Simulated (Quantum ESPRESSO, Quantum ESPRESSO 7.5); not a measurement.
## puckered GeS, 1 layer against a metal electrode, stepped through the charge of the slab

Aim: how the results for puckered GeS, 1 layer against a metal electrode change with the charge of the slab.

Calculated with Quantum ESPRESSO 7.5; plane-wave DFT, PBE, GBRV ultrasoft pseudopotentials (geometry by pw.x at PBE-D3(BJ), GBRV ultrasoft).

**1. The starting structure**

The cell holds 4 atoms: 2 Ge and 2 S. Its edges and angles: a = 4.470 Å, b = 3.670 Å, c = 18.440 Å, α = 90.0°, β = 90.0°, γ = 90.0°. It derives from GeS. Vacuum lies along c.

Set-up: The slab is relaxed neutral under PBE-D3(BJ), then held. ESM with bc3: vacuum below and a metal electrode about 6 Å above the top atoms. Fermi-Dirac smearing of 0.004 Ry and a dense mesh. Charges are set per cell from the starting area.

Members 2, 3, 4.5, 6, 7 and 8 took the same steps and show in the table alone.

**2. Variable-cell relaxation of the reference**

What the set-up leaves free in this member is relaxed.

Contents of ref.relax.in:

```
&control
  prefix = 'ref.relax'
  outdir = './out'
  pseudo_dir = './pseudo'
  nstep = 80
  forc_conv_thr = 0.0004
  calculation = 'vc-relax'
  etot_conv_thr = 1e-06
/
&system
  ibrav = 0
  nat = 4
  ntyp = 2
  ecutwfc = 50
  ecutrho = 250
  vdw_corr = 'grimme-d3'
  dftd3_version = 4
  occupations = 'smearing'
  smearing = 'fd'
  degauss = 0.004
/
&electrons
  conv_thr = 1e-09
  mixing_beta = 0.4
  electron_maxstep = 120
  mixing_mode = 'plain'
/
&ions
/
&cell
  cell_dofree = '2Dxy'
  press_conv_thr = 0.3
/
ATOMIC_SPECIES
  Ge  72.6300  ge_pbe_v1.4.uspp.F.UPF
  S   32.0600  s_pbe_v1.4.uspp.F.UPF
CELL_PARAMETERS angstrom
  4.47000000000000 0.00000000000000 0.00000000000000
  0.00000000000000 3.67000000000000 0.00000000000000
  0.00000000000000 0.00000000000000 18.44000000000000
ATOMIC_POSITIONS crystal
  Ge  0.060000000000 0.000000000000 0.433839479393
  S   0.440000000000 0.500000000000 0.439262472885
  S   0.940000000000 0.000000000000 0.560737527115
  Ge  0.560000000000 0.500000000000 0.566160520607
K_POINTS automatic
  8 8 1 0 0 0
```

On the command line:

```bash
$ OMP_NUM_THREADS=1 mpirun -n 4 pw.x -nk 4 -in ref.relax.in > ref.relax.out
```

The program printed:

```text
Program PWSCF v.7.5 starts
[citation notice left out]

     Parallel version (MPI & OpenMP), running on       4 processor cores
     Number of MPI processes:                 4
     Threads/MPI process:                     1

     MPI processes distributed on     1 nodes
[...]
Current dimensions of program PWSCF are:
     Max number of different atomic species (ntypx) = 10
     Max number of k-points (npk) =  40000
     Max angular momentum in pseudopotentials (lmaxx) =  4
     Message from routine setup:
     using ibrav=0 with symmetry is DISCOURAGED, use correct ibrav instead

     K-points division:     npool     =       4
     Subspace diagonalization in iterative solution of the eigenvalue problem:
     a serial algorithm will be used

     G-vector sticks info
     --------------------
     sticks:   dense  smooth     PW     G-vecs:    dense   smooth      PW
     Sum        1165     933    281               136307    97521   15517

     Using Slab Decomposition

     bravais-lattice index     =            0
     lattice parameter (alat)  =       8.4471  a.u.
     unit-cell volume          =    2041.4141 (a.u.)^3
     number of atoms/cell      =            4
     number of atomic types    =            2
     number of electrons       =        40.00
     number of Kohn-Sham states=           24
     kinetic-energy cutoff     =      50.0000  Ry
     charge density cutoff     =     250.0000  Ry
     scf convergence threshold =      1.0E-09
     mixing beta               =       0.4000
     number of iterations used =            8  plain     mixing
     energy convergence thresh.=      1.0E-06
     force convergence thresh. =      4.0E-04
     press convergence thresh. =      3.0E-01
     Exchange-correlation=  SLA  PW   PBX  PBC
                           (   1   4   3   4   0   0   0)
     nstep                     =           80

     celldm(1)=   8.447076  celldm(2)=   0.000000  celldm(3)=   0.000000
     celldm(4)=   0.000000  celldm(5)=   0.000000  celldm(6)=   0.000000

     crystal axes: (cart. coord. in units of alat)
               a(1) = (   1.000000   0.000000   0.000000 )
               a(2) = (   0.000000   0.821029   0.000000 )
               a(3) = (   0.000000   0.000000   4.125280 )

     reciprocal axes: (cart. coord. in units 2 pi/alat)
               b(1) = (  1.000000  0.000000  0.000000 )
               b(2) = (  0.000000  1.217984  0.000000 )
               b(3) = (  0.000000  0.000000  0.242408 )

     PseudoPot. # 1 for Ge read from file:
     ./pseudo/ge_pbe_v1.4.uspp.F.UPF
     Pseudo is Ultrasoft + core correction, Zval = 14.0
     Generated by new atomic code, or converted to UPF format
     Using radial grid of  873 points,  6 beta functions with:
                l(1) =   0
                l(2) =   0
                l(3) =   1
                l(4) =   1
                l(5) =   2
                l(6) =   2
     Q(r) pseudized with  8 coefficients,  rinner =    1.400   1.400   1.400
                                                       1.400   1.400

     PseudoPot. # 2 for S  read from file:
     ./pseudo/s_pbe_v1.4.uspp.F.UPF
     Pseudo is Ultrasoft + core correction, Zval =  6.0
     Generated by new atomic code, or converted to UPF format
     Using radial grid of  907 points,  6 beta functions with:
                l(1) =   0
                l(2) =   0
                l(3) =   1
                l(4) =   1
                l(5) =   2
                l(6) =   2
     Q(r) pseudized with  8 coefficients,  rinner =    1.300   1.300   1.300
                                                       1.300   1.300

     atomic species   valence    mass     pseudopotential
     Ge               14.00    72.63000     Ge( 1.00)
     S                 6.00    32.06000     S ( 1.00)

      4 Sym. Ops. (no inversion) found ( 2 have fractional translation)

   Cartesian axes

     site n.     atom                  positions (alat units)
         1        Ge     tau(   1) = (   0.0600000   0.0000000   1.7897092  )
         2        S      tau(   2) = (   0.4400000   0.4105145   1.8120805  )
         3        S      tau(   3) = (   0.9400000   0.0000000   2.3131991  )
         4        Ge     tau(   4) = (   0.5600000   0.4105145   2.3355705  )

     --------------------------------------------
     DFT-D3 Dispersion Correction (3-body terms):
     --------------------------------------------
       Reference C6 values for interpolation:

         atom   Coordination number   C6
         S          0.000           268.01
         S          0.995           261.99
         S          1.990           251.62
         Ge         0.000           727.09
         Ge         0.943           633.70
         Ge         1.945           573.31
         Ge         2.919           459.90
         Ge         3.897           360.58

       Values used:

         atom   Coordination number  R0_AB[au]  C6      C8
         Ge         3.043            3.649    455.00  41906.76
         S          2.970            3.128    251.62  12327.26
         S          2.970            3.128    251.62  12327.26
         Ge         3.043            3.649    455.00  41906.76

         Molecular C6 ( Ry / a.u.^6 ) =      5514.12

     number of k points=    25  Fermi-Dirac smearing, width (Ry)=  0.0040
                       cart. coord. in units 2pi/alat
        k(    1) = (   0.0000000   0.0000000   0.0000000), wk =   0.0312500
        k(    2) = (   0.0000000   0.1522480   0.0000000), wk =   0.0625000
        k(    3) = (   0.0000000   0.3044959   0.0000000), wk =   0.0625000
        k(    4) = (   0.0000000   0.4567439   0.0000000), wk =   0.0625000
        k(    5) = (   0.0000000  -0.6089918   0.0000000), wk =   0.0312500
        k(    6) = (   0.1250000   0.0000000   0.0000000), wk =   0.0625000
        k(    7) = (   0.1250000   0.1522480   0.0000000), wk =   0.1250000
        k(    8) = (   0.1250000   0.3044959   0.0000000), wk =   0.1250000
        k(    9) = (   0.1250000   0.4567439   0.0000000), wk =   0.1250000
        k(   10) = (   0.1250000  -0.6089918   0.0000000), wk =   0.0625000
[...]
k(   25) = (  -0.5000000  -0.6089918   0.0000000), wk =   0.0312500

     Dense  grid:   136307 G-vectors     FFT dimensions: (  48,  36, 180)

     Smooth grid:    97521 G-vectors     FFT dimensions: (  40,  32, 160)

     Estimated max dynamical RAM per process >     241.37 MB

     Estimated total dynamical RAM >     865.63 MB

     Initial potential from superposition of free atoms

     starting charge      39.9982, renormalised to      40.0000

[...]
Threshold (ethr) on eigenvalues was too large:
     Diagonalizing with lowered threshold

     Davidson diagonalization with overlap
     ethr =  1.92E-08,  avg # of iterations =  4.7

     negative rho (up, down):  3.954E-04 0.000E+00

     total cpu time spent up to now is       73.3 secs

     total energy              =    -475.62820871 Ry
     estimated scf accuracy    <       0.00000863 Ry

[...]
iteration #  7     ecut=    50.00 Ry     beta= 0.40
[...]
negative rho (up, down):  3.980E-04 0.000E+00

[...]
End of self-consistent calculation

[...]
the Fermi energy is    -0.8801 ev

!    total energy              =    -475.62821002 Ry
     estimated scf accuracy    <          3.4E-11 Ry
     smearing contrib. (-TS)   =      -0.00000000 Ry
     internal energy E=F+TS    =    -475.62821001 Ry

     The total energy is F=E-TS. E is the sum of the following terms:
     one-electron contribution =   -1439.04304921 Ry
     hartree contribution      =     738.38802835 Ry
     xc contribution           =    -133.26321005 Ry
     ewald contribution        =     358.35255556 Ry
     DFT-D3 Dispersion         =      -0.06253467 Ry

     convergence has been achieved in   7 iterations

     negative rho (up, down):  3.980E-04 0.000E+00

     Forces acting on atoms (cartesian axes, Ry/au):

     atom    1 type  1   force =     0.00275774   -0.00000000   -0.00353054
     atom    2 type  2   force =    -0.00275774   -0.00000000    0.00265741
     atom    3 type  2   force =    -0.00275774    0.00000000   -0.00265741
     atom    4 type  1   force =     0.00275774    0.00000000    0.00353054

     Total force =     0.008335     Total SCF correction =     0.000005

     Computing stress (Cartesian axis) and pressure

     negative rho (up, down):  3.980E-04 0.000E+00
          total   stress  (Ry/bohr**3)                   (kbar)     P=       -3.04
  -0.00003839   0.00000000   0.00000000           -5.65        0.00        0.00
   0.00000000  -0.00002489   0.00000000            0.00       -3.66        0.00
   0.00000000   0.00000000   0.00000129            0.00        0.00        0.19

     Energy error            =      2.8E-04 Ry
     Gradient error          =      3.5E-03 Ry/Bohr
     Cell gradient error     =      5.6E+00 kbar

     number of scf cycles    =   3
     number of bfgs steps    =   2

     enthalpy           old  =    -475.6279264578 Ry
     enthalpy           new  =    -475.6282100196 Ry

     CASE: enthalpy          _new < enthalpy          _old

     new trust radius        =       0.0190042758 bohr
     new conv_thr            =            8.8E-11 Ry

     new unit-cell volume =   2025.44579 a.u.^3 (   300.14010 Ang^3 )
     density =      1.15840 g/cm^3

CELL_PARAMETERS (angstrom)
   4.448645017   0.000000000   0.000000000
   0.000000000   3.658772058   0.000000000
   0.000000000   0.000000000  18.440000000

ATOMIC_POSITIONS (crystal)
Ge               0.0620353592       -0.0000000000        0.4334527621
S                0.4379646408        0.5000000000        0.4396108639
S                0.9379646408        0.0000000000        0.5603891361
Ge               0.5620353592        0.5000000000        0.5665472379

[...]
NEW-OLD atomic charge density approx. for the potential
     New effective cutoffs (rho, wfc):  252.28   50.47

     negative rho (up, down):  3.909E-04 0.000E+00

     total cpu time spent up to now is       94.2 secs

     per-process dynamical memory:   136.2 Mb

[...]
!    total energy              =    -475.62854727 Ry
[...]
Total force =     0.006830     Total SCF correction =     0.000028
[...]
number of bfgs steps    =   3
[...]
new trust radius        =       0.0285171244 bohr
[...]
!    total energy              =    -475.62889918 Ry
[...]
Total force =     0.007288     Total SCF correction =     0.000019
[...]
number of bfgs steps    =   4
[...]
new trust radius        =       0.0427998583 bohr
[...]
!    total energy              =    -475.62917818 Ry
[...]
Total force =     0.010684     Total SCF correction =     0.000019
[...]
number of bfgs steps    =   5
[...]
new trust radius        =       0.0207390969 bohr
[...]
!    total energy              =    -475.62931299 Ry
[...]
Total force =     0.010963     Total SCF correction =     0.000026
[...]
number of bfgs steps    =   6
[...]
new trust radius        =       0.0228234035 bohr
[...]
number of bfgs steps    =  21
[...]
new trust radius        =       0.0162919495 bohr
[...]
!    total energy              =    -475.62995338 Ry
[...]
Total force =     0.001429     Total SCF correction =     0.000008
[...]
number of bfgs steps    =  22
[...]
new trust radius        =       0.0244761348 bohr
[...]
Self-consistent Calculation

     iteration #  1     ecut=    50.00 Ry     beta= 0.40
     Davidson diagonalization with overlap
     ethr =  1.00E-06,  avg # of iterations =  4.1

     Threshold (ethr) on eigenvalues was too large:
     Diagonalizing with lowered threshold

     Davidson diagonalization with overlap
     ethr =  1.04E-08,  avg # of iterations =  5.1

     negative rho (up, down):  3.824E-04 0.000E+00

     total cpu time spent up to now is      702.0 secs

     total energy              =    -475.62997275 Ry
     estimated scf accuracy    <       0.00000388 Ry

[...]
iteration #  7     ecut=    50.00 Ry     beta= 0.40
[...]
negative rho (up, down):  3.819E-04 0.000E+00

[...]
End of self-consistent calculation

          k = 0.0000 0.0000 0.0000 ( 12219 PWs)   bands (ev):

   -25.6886 -25.6824 -25.6820 -25.6792 -25.6554 -25.6456 -25.6388 -25.6339
   -25.6282 -25.6222 -15.5993 -13.8010  -8.9875  -6.3486  -5.7069  -5.0650
    -4.5101  -3.1552  -3.0814  -1.5790   0.2277   1.4531   2.1327   2.7473

          k = 0.0000 0.1519 0.0000 ( 12201 PWs)   bands (ev):

   -25.6874 -25.6835 -25.6803 -25.6798 -25.6549 -25.6459 -25.6393 -25.6348
   -25.6275 -25.6220 -15.4785 -13.7433  -9.1320  -6.6726  -5.6207  -5.0231
    -4.6208  -3.3799  -2.8251  -1.6650   0.3566   1.8191   2.0437   2.6075

          k = 0.0000 0.3038 0.0000 ( 12202 PWs)   bands (ev):

   -25.6864 -25.6858 -25.6791 -25.6767 -25.6534 -25.6466 -25.6402 -25.6370
   -25.6257 -25.6215 -15.1309 -13.6354  -9.4905  -7.5548  -5.3157  -5.0339
    -4.4265  -3.4737  -2.5127  -1.9563   0.7475   0.7513   1.9614   2.2237

          k = 0.0000 0.4557 0.0000 ( 12220 PWs)   bands (ev):

   -25.6881 -25.6880 -25.6755 -25.6736 -25.6515 -25.6479 -25.6409 -25.6393
   -25.6234 -25.6212 -14.6118 -13.6803  -9.7137  -8.5930  -4.8792  -4.8451
    -3.9881  -3.5290  -2.3677  -2.3473   0.1397   1.1711   1.1846   1.4922

          k = 0.0000-0.6076 0.0000 ( 12216 PWs)   bands (ev):

   -25.6890 -25.6890 -25.6731 -25.6731 -25.6496 -25.6496 -25.6407 -25.6407
   -25.6217 -25.6217 -14.0514 -14.0514  -9.4060  -9.4060  -4.6300  -4.6300
    -3.7001  -3.7001  -2.4872  -2.4872   0.4102   0.4102   1.2142   1.2142

          k = 0.1295 0.0000 0.0000 ( 12203 PWs)   bands (ev):

   -25.6883 -25.6825 -25.6821 -25.6795 -25.6547 -25.6457 -25.6386 -25.6340
   -25.6280 -25.6225 -15.5222 -13.8298  -9.1579  -6.8984  -5.4347  -4.7679
    -4.4315  -3.0797  -2.7638  -1.7883   0.3896   1.5644   1.7796   2.7121

[...]
-3.8863  -3.6983  -2.6968  -2.2236   0.6472   0.7206   1.5674   1.7458
[key lines of the parts left out:]
total energy              =    -475.62997306 Ry
the Fermi energy is    -0.6739 ev
```

The job ended after 15 min (4 MPI ranks of Arm Neoverse V2, shared host; peak memory 1 GiB).

The steps of the relaxation (22 of 29):

```csv
step,energy less that of the first step (eV),largest force (eV/Å),volume (Å³)
1,0.0000,0.1573,302.51
2,-0.0042,0.1326,301.88
4,-0.0126,0.1037,300.14
5,-0.0174,0.1138,298.58
6,-0.0212,0.1527,296.25
8,-0.0256,0.1247,293.97
9,-0.0288,0.0618,292.36
10,-0.0294,0.0319,292.16
12,-0.0298,0.0219,292.70
13,-0.0301,0.0234,292.96
14,-0.0304,0.0304,293.07
16,-0.0308,0.0374,292.77
17,-0.0310,0.0326,292.64
18,-0.0311,0.0240,292.66
20,-0.0313,0.0247,293.00
21,-0.0314,0.0254,293.12
22,-0.0316,0.0251,293.13
24,-0.0320,0.0210,292.61
25,-0.0323,0.0150,291.94
26,-0.0324,0.0064,291.20
28,-0.0325,0.0004,291.13
29,-0.0318,0.0003,291.13
```

```csv
cell as run,before,after,change
a (Å),4.470,4.283,-4.2 %
b (Å),3.670,3.687,+0.5 %
```

The atoms that moved most (Å, along periodic axes as changes of fractional coordinates times the final cell, across vacuum about the mean position):

```csv
atom,dx,dy,dz,length
Ge4,-0.010,0.000,0.057,0.058
Ge1,-0.010,0.000,-0.057,0.058
S3,0.010,0.000,-0.041,0.042
S2,0.010,0.000,0.041,0.042
```

 The last row is no step: it is a fresh SCF in the final cell with a new plane-wave basis, +1 meV from the row before.

Numbers from this step:

```
free energy  : -6471.2753 eV
Fermi energy : -0.6232 eV
```

[end of part 1 of 2]

[Logs are printed without paths, hosts, clocks, repeated set-up lines and the standing remarks that a program may print on its own settings, such as how far it seeks lower states.]

[Hosts, paths, dates, database ids (printed as entryN), source tags and the programs' standing remarks are cut or masked in the printed files.]

[Maps of the electrostatic potential energy from the unnamed code leave out the sawtooth potential of an applied field or a dipole correction, so their vacuum need not be flat; planar profiles and work functions include it.]
